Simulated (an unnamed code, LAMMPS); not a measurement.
# Glassy 88SiO2-4K2O-4Li2O-4MgO (mol %) (71 atoms): cost and accuracy of settings, part 3 of 3

One fixed geometry of glassy 88SiO2-4K2O-4Li2O-4MgO (mol %) (71 atoms) is solved on a ladder of settings. A setting counts as converged where the r.m.s. difference of forces stays under 1 % of the r.m.s. force.

unnamed code; Kohn-Sham DFT, PBE, PAW (set soft_2), plane waves.

The cell: 21 Si, 2 K, 2 Li, 1 Mg and 45 O. The quench rate of 10 K/ps is orders of magnitude faster than experiment. The network of bonds at the start is that of the classical potential that made the cell. Only the Γ point is sampled in the main run, in a cell whose shortest periodic width is 10 Å.

So far. Step 9 (Functional r2SCAN (500 eV)): Forces differ from the reference by 123 meV/Å r.m.s., 11 % of their size; the pressure by -4.4 GPa and the gap by +0.55 eV. It took 66 s and 9 cycles; the reference's time can't be set against it, since the two runs asked for unlike analyses. Step 10 (Functional RPBE): Forces differ from the reference by 63 meV/Å r.m.s., 5.4 % of their size; the pressure by +2.8 GPa and the gap by +0.12 eV.

## (11) Support functions low

With localised support functions most steps grow linearly with size, though the diagonalisation grows faster unless the density matrix is cut; this run measures error and cost at this size.

This step: Kohn-Sham DFT, PBE, PAW (set soft_2), localised support functions (low) (unnamed code).

input.yaml

```yaml
crystal:
  lattice:
    - [10.0747, 0.0, 0.0]
    - [0.0, 10.0747, 0.0]
    - [0.0, 0.0, 10.0747]
  atoms:
    [... the 71 atom lines of step 3 ...]
kpoints:
  mp_grid: { grid: [1, 1, 1] }
hamiltonian:
  xc: pbe
scf:
  occupations: { method: fermi_dirac, width: 0.05 }
  eigensolver: { kind: { support_functions: { accuracy: low } } }
  max_iter: 150
output:
  forces: true
  stress: true
  populations: true
  dos:
    method: { smearing: { sigma: 0.15 } }
    de: 0.1
    projected: { site_lists: { K: [K], Li: [Li], Mg: [Mg], O: [O], Si: [Si] } }
  eigenvalues: true
```

Command:

```
dft run input.yaml --threads 4 --pin off --max-ram 8192MiB --backend cpu --events-out ev --progress --plain --runs-dir out
```

Numbers of over 12 decimals in the logs are rounded to 6 here.

The program printed:

```text
[...]
Crystal: 71 atoms, lattice volume = 1022.578 Å³
Basis set: ecut = 420 eV, 20005 PW (Γ), exchange–correlation on 144×144×144 points (8 copies of the dense FFT grid, shifted against one another)
Bands: 233, of which v1, the nominal top of the filled ones, is band 194 counted from 1 (193 counted from 0)
Symmetry: 1 space group operations
k-points: 1
[...]
SCF iter   1: F=—  HF=-44364.229169 eV  |F-HF|=—  |Δ(HF+E_count)|=         —  Δρ=1.08e-1  dr2=1.27e2  ethr=1.00e-1
[...]
SCF iter  11: F=—  HF=-44368.782439 eV  |F-HF|=—  |Δ(HF+E_count)|=   2.70e-3  Δρ=4.93e-5  dr2=3.61e-5  ethr=5.28e-8  κ⁻¹=2.9e-5(r=7)
SCF iter  12: F=-44368.784454 eV  HF=-44368.784457 eV  |F-HF|=3.47e-6  |Δ(HF+E_count)|=   2.02e-3  Δρ=3.02e-5  dr2=9.89e-6  ethr=9.32e-9
SCF 1 converged in 12 iterations: F = -44368.804965 eV  dr2 = 9.89e-6
[...]
SCF converged after 12 iterations
[...]
Free energy (F): -44368.804965 eV
[...]
Internal energy: -44368.804965 eV  (E = F + TS)
E sigma→0 (E₀):  -44368.804965 eV
Fermi energy:    5.064582 eV
[...]
Σ components = -44368.804965   (vs F -44368.804965, Δ=0.00e0)
--- Forces (eV/Å), atoms counted from 1 ---
  atom   1  Si    -0.23403282    -0.90449456     1.68607321
  atom   2  Si    -1.35007991    -3.15255729     1.20155252
  atom   3  Si     0.21552385     0.02396397    -1.26557558
  atom   4  Si    -1.45690515     1.07898458    -0.35807988
[...]
atom  71  O      2.55048530    -0.01333794    -0.74567826
  max |Σ_I F_I| component: 6.21e-3 eV/Å
--- Stress (GPa, compression-positive) ---
        5.375259      -0.824067       0.143666
       -0.824068       1.992493       1.558722
        0.143669       1.558719       2.745000
  P = ⅓ Tr σ = 3.3709 GPa (33.709 kbar)
--- Band table (eV) ---
[...]
--- Löwdin populations: 71 sites ---
  site symbol       q [e]
     0     Si      2.2031
     1     Si      2.2572
     2     Si      2.2150
[...]
70      O      6.8042
  spilling = 0.012697 (of n_electrons = 388.000000)
[...]
```

The job ended after 3.2 min (4 threads of Arm Neoverse N1, shared host; peak memory 2.2 GiB; 12 min of CPU time).

Keys that differ from the reference: support_functions.accuracy = "low" and scf.max_iter = 150.

Forces differ from the reference by 0.68 meV/Å r.m.s., 0.058 % of their size, well within a tolerance of 1 %; the energy by -4.8 meV/atom. It took 3.2 min and 12 cycles; the reference's time can't be set against it, since the two runs asked for unlike analyses.

## (12) Cost against change

Differences are against the plane-wave reference (Kohn-Sham DFT, PBE, PAW (set soft_2), plane waves), whose r.m.s. force component is 1.17 eV/Å. Energies are set beside the reference only for runs with its functional, potentials and electron count. The program adds a Pulay correction for the finite basis to its stress, so pressure follows the cutoff otherwise than in a code without one. Times are for 4 threads of Arm Neoverse N1, shared host. The reference's time includes ELF and grids, which some other runs skip.

| run | Δ force, r.m.s. (meV/Å) | share of r.m.s. force (%) | Δ energy (meV/atom) | Δ pressure (GPa) | Δ gap (eV) | cycles | time | host memory (GiB) |
| --- | --- | --- | --- | --- | --- | --- | --- | --- |
| reference | - | - | - | - | - | 9 | 23 s | 1.2 |
| accuracy high | 0.011 | 0.001 | 0 | 0 | 0 | 12 | 27 s | 1.2 |
| cutoff 500 eV | 0.478 | 0.0409 | -3.09 | 0.0092 | 9.0e-4 | 9 | 29 s | 1.4 |
| cutoff 350 eV | 7.20 | 0.616 | 53.7 | -0.0683 | -0.0083 | 9 | 19 s | 0.94 |
| support functions medium | 0.547 | 0.0469 | -4.70 | -0.0036 | 3.0e-4 | 14 | 4.6 min | 2.7 |
| k-mesh 2×2×2 | 5.61 | 0.480 | -1.14 | 0.0071 | -0.0064 | 9 | 2.7 min | 5.5 |
| functional r2SCAN (500 eV) | 123 | 10.5 | - | -4.36 | 0.552 | 9 | 66 s | 2.5 |
| functional RPBE | 62.9 | 5.38 | - | 2.84 | 0.116 | 9 | 25 s | 1.2 |
| support functions low | 0.68 | 0.0583 | -4.77 | 0.0055 | 1.0e-4 | 12 | 3.2 min | 2.2 |

## (13) The reference in detail

With the settings judged, the reference run is read for its physics.

Length of the force by element:

| element | coordination | atoms | mean length of the force (eV/Å) | spread | least | most |
| --- | --- | --- | --- | --- | --- | --- |
| K | all | 2 | 0.752 | 0.192 | 0.560 | 0.944 |
| Li | all | 2 | 0.75 | 0.0449 | 0.705 | 0.795 |
| Mg | all | 1 | 1.29 | 0 | 1.29 | 1.29 |
| O | all | 45 | 1.70 | 0.789 | 0.228 | 3.80 |
| Si | all | 21 | 2.25 | 1.01 | 0.652 | 4.93 |

Löwdin charges by element (they lack the spilled electrons, 0.069 e an atom on average):

| element | coordination | atoms | mean charge (e) | spread | least | most |
| --- | --- | --- | --- | --- | --- | --- |
| K | all | 2 | 0.886 | 0.0081 | 0.878 | 0.894 |
| Li | all | 2 | 0.804 | 0.0015 | 0.802 | 0.805 |
| Mg | all | 1 | 1.67 | 0 | 1.67 | 1.67 |
| O | all | 45 | -0.828 | 0.0703 | -1.05 | -0.776 |
| Si | all | 21 | 1.77 | 0.04 | 1.68 | 1.83 |

Density of states as counts of states in windows of 1 eV (from the Fermi level), total and the larger projections:

| from (eV) | to (eV) | total | O p | Si p |
| --- | --- | --- | --- | --- |
| -18 | -17 | 4.0 | 0.1 | 0.5 |
| -17 | -15 | 0.0 | 0.0 | 0.0 |
| -15 | -14 | 12.0 | 0.1 | 0.1 |
| -14 | -13 | 0.0 | 0.0 | 0.0 |
| -13 | -12 | 8.0 | 5.3 | 0.3 |
| -12 | -11 | 9.9 | 6.8 | 0.7 |
| -11 | -10 | 12.2 | 8.7 | 1.3 |
| -10 | -9 | 20.7 | 15.7 | 3.6 |
| -9 | -8 | 23.6 | 18.3 | 4.7 |
| -8 | -7 | 9.1 | 7.3 | 1.3 |
| -7 | -6 | 39.7 | 34.3 | 2.9 |
| -6 | -5 | 50.1 | 45.6 | 2.2 |
| -5 | -4 | 48.6 | 45.8 | 1.3 |
| -4 | -3 | 31.7 | 30.4 | 0.5 |
| -3 | -2 | 9.0 | 8.6 | 0.2 |
| -2 | -1 | 7.3 | 6.8 | 0.3 |
| -1 | 1 | 0.0 | 0.0 | 0.0 |
| 1 | 2 | 2.0 | 0.1 | 0.1 |
| 2 | 3 | 2.6 | 0.2 | 0.4 |
| 3 | 4 | 8.2 | 0.7 | 2.1 |
| 4 | 5 | 19.8 | 1.5 | 6.7 |

Between -26 and -18 eV lie 86 more states.

The stored curve holds about 372 of the 388 electrons; the rest, give or take the few that broadening carries across the Fermi level, lie in deeper levels below its range.

The levels nearest the highest filled one (over half full), pooled over k-points and spins:

| level less the highest filled one (eV) | occupation |
| --- | --- |
| -1.22 | 2 |
| -1.01 | 2 |
| -0.480 | 2 |
| -0.137 | 2 |
| -0.0593 | 2 |
| 0 | 2 |
| 3.01 | 0 |
| 4.11 | 0 |
| 4.53 | 0 |
| 5.02 | 0 |
| 5.15 | 0 |
| 5.36 | 0 |

Electrostatic potential energy in the ab plane at fractional z = 0.382, with atoms of Si and K and Li and O within 0.2 Å of it. With pseudopotentials it is smooth inside the atoms' cores, unlike the true potential.

Ten even steps from '_' (-42 eV) to '@' (9 eV), each cell a mean:
```
@@@@@@@@@@@@@@@@@@@@@@@@##++==**%%@@@@@@@@@@@@%%****%%@@
@@@@@@@@@@@@@@@@@@@@@@%%##--::++%%@@@@@@@@@@@@@@%%%%%%@@
@@@@@@@@@@@@@@@@@@@@@@%%%%**++##@@@@@@@@@@@@@@@@@@%%@@@@
@@@@@@@@@@%%##****##%%%%%%%%%%@@@@@@@@@@@@@@@@@@@@##%%@@
@@@@@@@@@@##--__..==##%%@@@@@@@@@@@@@@@@@@@@@@@@%%++++%%
##%%@@%%%%++______..**%%@@@@@@@@@@@@@@@@@@@@@@@@%%**++**
::**++::::==..____--##%%@@@@@@@@@@@@@@@@@@@@@@@@%%**::..
__--::____--**==++****%%@@@@@@@@@@@@@@@@@@@@@@@@##--____
__==++::::##%%%%%%%%**##@@@@@@@@@@@@@@@@@@@@@@@@%%==____
++##%%%%@@@@@@@@@@@@%%@@@@@@@@@@@@@@@@@@@@@@@@@@%%##++--
%%@@@@@@@@@@@@@@@@@@@@@@%%%%%%**==**@@@@@@@@@@@@@@%%%%%%
@@@@@@@@@@@@@@@@@@@@@@%%%%%%##..__::%%@@@@@@@@@@@@@@@@@@
@@@@@@@@@@@@@@@@@@@@@@@@%%%%##--..--%%@@@@@@@@@@@@@@@@@@
@@@@@@@@@@@@@@@@@@@@@@@@@@@@@@%%##%%@@@@@@@@@@@@@@@@@@@@
@@@@@@@@@@@@%%%%@@@@@@@@@@@@@@@@@@@@%%####%%@@@@@@@@@@@@
@@@@@@@@%%######%%@@@@@@@@@@@@@@@@##==::::++%%@@@@@@@@@@
@@@@@@@@%%**++**##@@@@@@@@@@@@@@%%++..____::##%%@@@@@@@@
@@@@@@@@%%##**##%%@@@@@@@@@@@@@@%%**..____--##@@@@@@@@@@
@@@@@@@@@@%%%%%%%%@@@@@@@@@@@@@@@@%%++====**%%@@@@@@@@@@
@@@@@@@@@@@@@@@@@@@@@@@@@@@@@@@@@@@@%%%%%%%%@@@@@@@@@@@@
@@@@@@@@@@@@@@@@@@@@@@@@@@@@@@@@@@@@@@@@@@@@@@@@@@@@@@@@
@@@@@@@@@@@@@@@@@@@@@@@@@@@@@@@@@@@@@@@@@@@@@@%%++++%%@@
@@@@@@@@@@@@@@@@@@@@@@@@@@@@@@@@@@@@@@@@@@@@@@==____++@@
@@@@@@@@@@@@@@@@@@@@@@@@@@%%%%%%@@@@@@@@@@@@@@==__..++@@
```
Columns run along a (10.1 Å; values clipped at the 3rd and 97th percentile), rows up along b (10.1 Å). Atoms in or near the plane, at fractional coordinates: Si at (0.97, 0.67), Si at (0.27, 0.76), K at (0.70, 0.29), Li at (0.50, 0.94), O at (0.58, 0.50), O at (0.13, 0.68), O at (0.88, 0.04).

Valence density in the ab plane at fractional z = 0.382, with atoms of Si and K and Li and O within 0.2 Å of it. It is the smooth field of the valence electrons, not physical close to the nuclei.

Ten steps, logarithmic in the rise over the least value, from '0' (0.0 e/Å³) to '9' (6.5 e/Å³), each cell a mean:
```
1000011110002675100001356653
1000112221003896100000123332
1000123332101453111100123332
2101123433210011222100124554
3212233333210011233210135775
3345543223321001222110124665
3578875334542101111100013454
3689975345654210111000012321
3578863345664211111000012333
3345432124443234432100013454
3211110012222357864200023554
2100000001112468986310013443
1000000011112358985210012222
0000111112222235653210000110
0011233323321112234443100000
0012355433221000246776310000
0012466532110000268987410000
0002355431100000258887410000
0001233221000000136765200000
0000112110000000012332111100
0000011110000000000001123321
1000001100000000000001357752
1000000000000011000001489974
1000000000000111100001479974
```
Columns run along a (10.1 Å), rows up along b (10.1 Å). Atoms in or near the plane, at fractional coordinates: Si at (0.97, 0.67), Si at (0.27, 0.76), K at (0.70, 0.29), Li at (0.50, 0.94), O at (0.58, 0.50), O at (0.13, 0.68), O at (0.88, 0.04).

Mean Löwdin charges: K +0.89, Li +0.80, Mg +1.67, O -0.83, Si +1.77 e (they miss 1.3 % of the electrons, so they add up to more than the cell's charge).

## (14) Structure statistics

These statistics describe the geometry on which the runs were made.

Density 2.32 g/cm³, 14.40 Å³ an atom.

Pair distribution functions g(r), in bins of 0.2 Å:

| r (Å) | total | O-O | O-Si | O-K | O-Li | O-Mg | Si-Si |
| --- | --- | --- | --- | --- | --- | --- | --- |
| 1.50 | 1.98 | 0.00 | 5.25 | 0.00 | 0.00 | 0.00 | 0.00 |
| 1.70 | 3.22 | 0.00 | 8.58 | 0.00 | 0.00 | 0.00 | 0.00 |
| 1.90 | 0.22 | 0.00 | 0.00 | 0.00 | 3.60 | 5.01 | 0.00 |
| 2.10 | 0.08 | 0.00 | 0.00 | 0.00 | 1.10 | 2.21 | 0.00 |
| 2.30 | 0.03 | 0.00 | 0.00 | 0.00 | 0.92 | 0.00 | 0.00 |
| 2.50 | 0.93 | 2.12 | 0.00 | 0.77 | 0.74 | 0.00 | 0.00 |
| 2.70 | 2.08 | 4.96 | 0.00 | 1.82 | 0.66 | 0.00 | 0.00 |
| 2.90 | 0.31 | 0.30 | 0.00 | 1.65 | 0.51 | 0.00 | 0.83 |
| 3.10 | 0.85 | 0.38 | 0.17 | 2.38 | 1.42 | 0.95 | 4.88 |
| 3.30 | 0.68 | 0.69 | 0.23 | 0.00 | 1.63 | 0.84 | 1.56 |
| 3.50 | 0.85 | 0.60 | 0.99 | 2.27 | 1.09 | 0.75 | 0.00 |
| 3.70 | 1.04 | 0.73 | 1.47 | 1.28 | 1.67 | 0.65 | 0.00 |
| 3.90 | 1.05 | 0.61 | 1.69 | 0.60 | 1.17 | 1.78 | 0.25 |
| 4.10 | 1.42 | 0.74 | 2.41 | 1.35 | 0.54 | 2.75 | 0.32 |
| 4.30 | 0.98 | 0.72 | 1.36 | 0.72 | 0.97 | 1.44 | 0.80 |
| 4.50 | 1.08 | 1.07 | 0.90 | 0.43 | 1.78 | 0.43 | 1.81 |
| 4.70 | 0.99 | 1.22 | 0.62 | 1.45 | 1.03 | 0.82 | 1.08 |
| 4.90 | 1.01 | 1.37 | 0.75 | 0.76 | 1.33 | 1.12 | 0.92 |

Local excerpt of 10 atoms (numbers count through the whole input) about Si20, which bears the longest force; x, y, z are measured from there.

| atom | x | y | z | distance (Å) | Löwdin charge (e) | Fx | Fy | Fz (eV/Å) |
| --- | --- | --- | --- | --- | --- | --- | --- | --- |
| Si20 | 0.00 | 0.00 | 0.00 | 0.00 | 1.78 | 0.13 | 1.55 | 4.68 |
| O38 | 1.27 | -0.74 | -0.51 | 1.55 | -0.78 | 0.80 | -0.66 | -0.31 |
| O67 | -0.51 | 1.06 | -1.09 | 1.61 | -0.81 | -1.26 | -0.35 | -0.65 |
| O59 | -1.10 | -1.09 | 0.61 | 1.66 | -0.80 | 0.37 | 0.53 | -1.67 |
| O49 | 0.35 | 0.96 | 1.37 | 1.71 | -0.81 | -0.98 | -0.33 | -1.35 |
| Si3 | 0.04 | 2.30 | -2.02 | 3.06 | 1.79 | 0.22 | 0.02 | -1.27 |
| Si1 | -2.08 | -1.52 | 1.83 | 3.16 | 1.80 | -0.23 | -0.90 | 1.69 |
| Si19 | 2.61 | -1.43 | -1.06 | 3.16 | 1.83 | -1.97 | -1.24 | -0.95 |
| Si17 | 0.90 | 1.70 | 2.73 | 3.34 | 1.79 | -1.00 | 0.70 | -0.68 |
| O40 | 1.61 | 2.39 | -1.90 | 3.46 | -0.80 | 0.94 | -0.57 | -0.25 |

## (15) Results

| Item | Value |
| --- | --- |
| free energy per atom | -624.9080 eV/atom |
| pressure | 3.365 GPa |
| r.m.s. force component | 1.167 eV/Å |
| gap (highest filled to lowest empty level) | 3.01 eV |
| wall time of the 9 DFT runs | 14 min |

What this shows: Tightening the reference moves its forces by 0.041 % with a cutoff of 500 eV, 0.48 % with the k-mesh 2×2×2 and 0.001 % with the preset high at the same cutoff, within the tolerance. Of the other numerical variants, support functions medium (0.047 %), support functions low (0.058 %) and cutoff 350 eV (0.62 %) stay within 1 % of the reference. Among the changes of functional, dispersion, potentials or spin set against this reference, functional r2SCAN (500 eV) moves the forces most, by 123 meV/Å r.m.s. (11 %). At 71 atoms the fastest of the runs at a preset level, support functions low, takes roughly 8.3 times the time of plane waves (whose run also made extra analyses, so the like-for-like ratio is larger), in 12 SCF cycles against 9. Differences between support functions and plane waves include what basis error the plane-wave run still has.

Between filled and empty levels lie 3.01 eV (at Γ alone); a semilocal functional tends to put such gaps too low. In a disordered cell it changes from sample to sample, and tail or defect levels can set it.

What to keep in mind: The force components of 1.2 eV/Å r.m.s. come partly from thermal motion and partly from the difference between the classical potential and DFT. The stress is far from hydrostatic: its diagonal is 5.4, 2.0, 2.7 GPa, compression counted positive. The pressure of 3.4 GPa is that of one thermal frame, in which the classical model's bond lengths enter as well as the volume, without the kinetic term.

[Logs are printed without paths, hosts, clocks, repeated set-up lines and the standing remarks that a program may print on its own settings, such as how far it seeks lower states.]

[Hosts, paths, dates, database ids (printed as entryN), source tags and the programs' standing remarks are cut or masked in the printed files.]
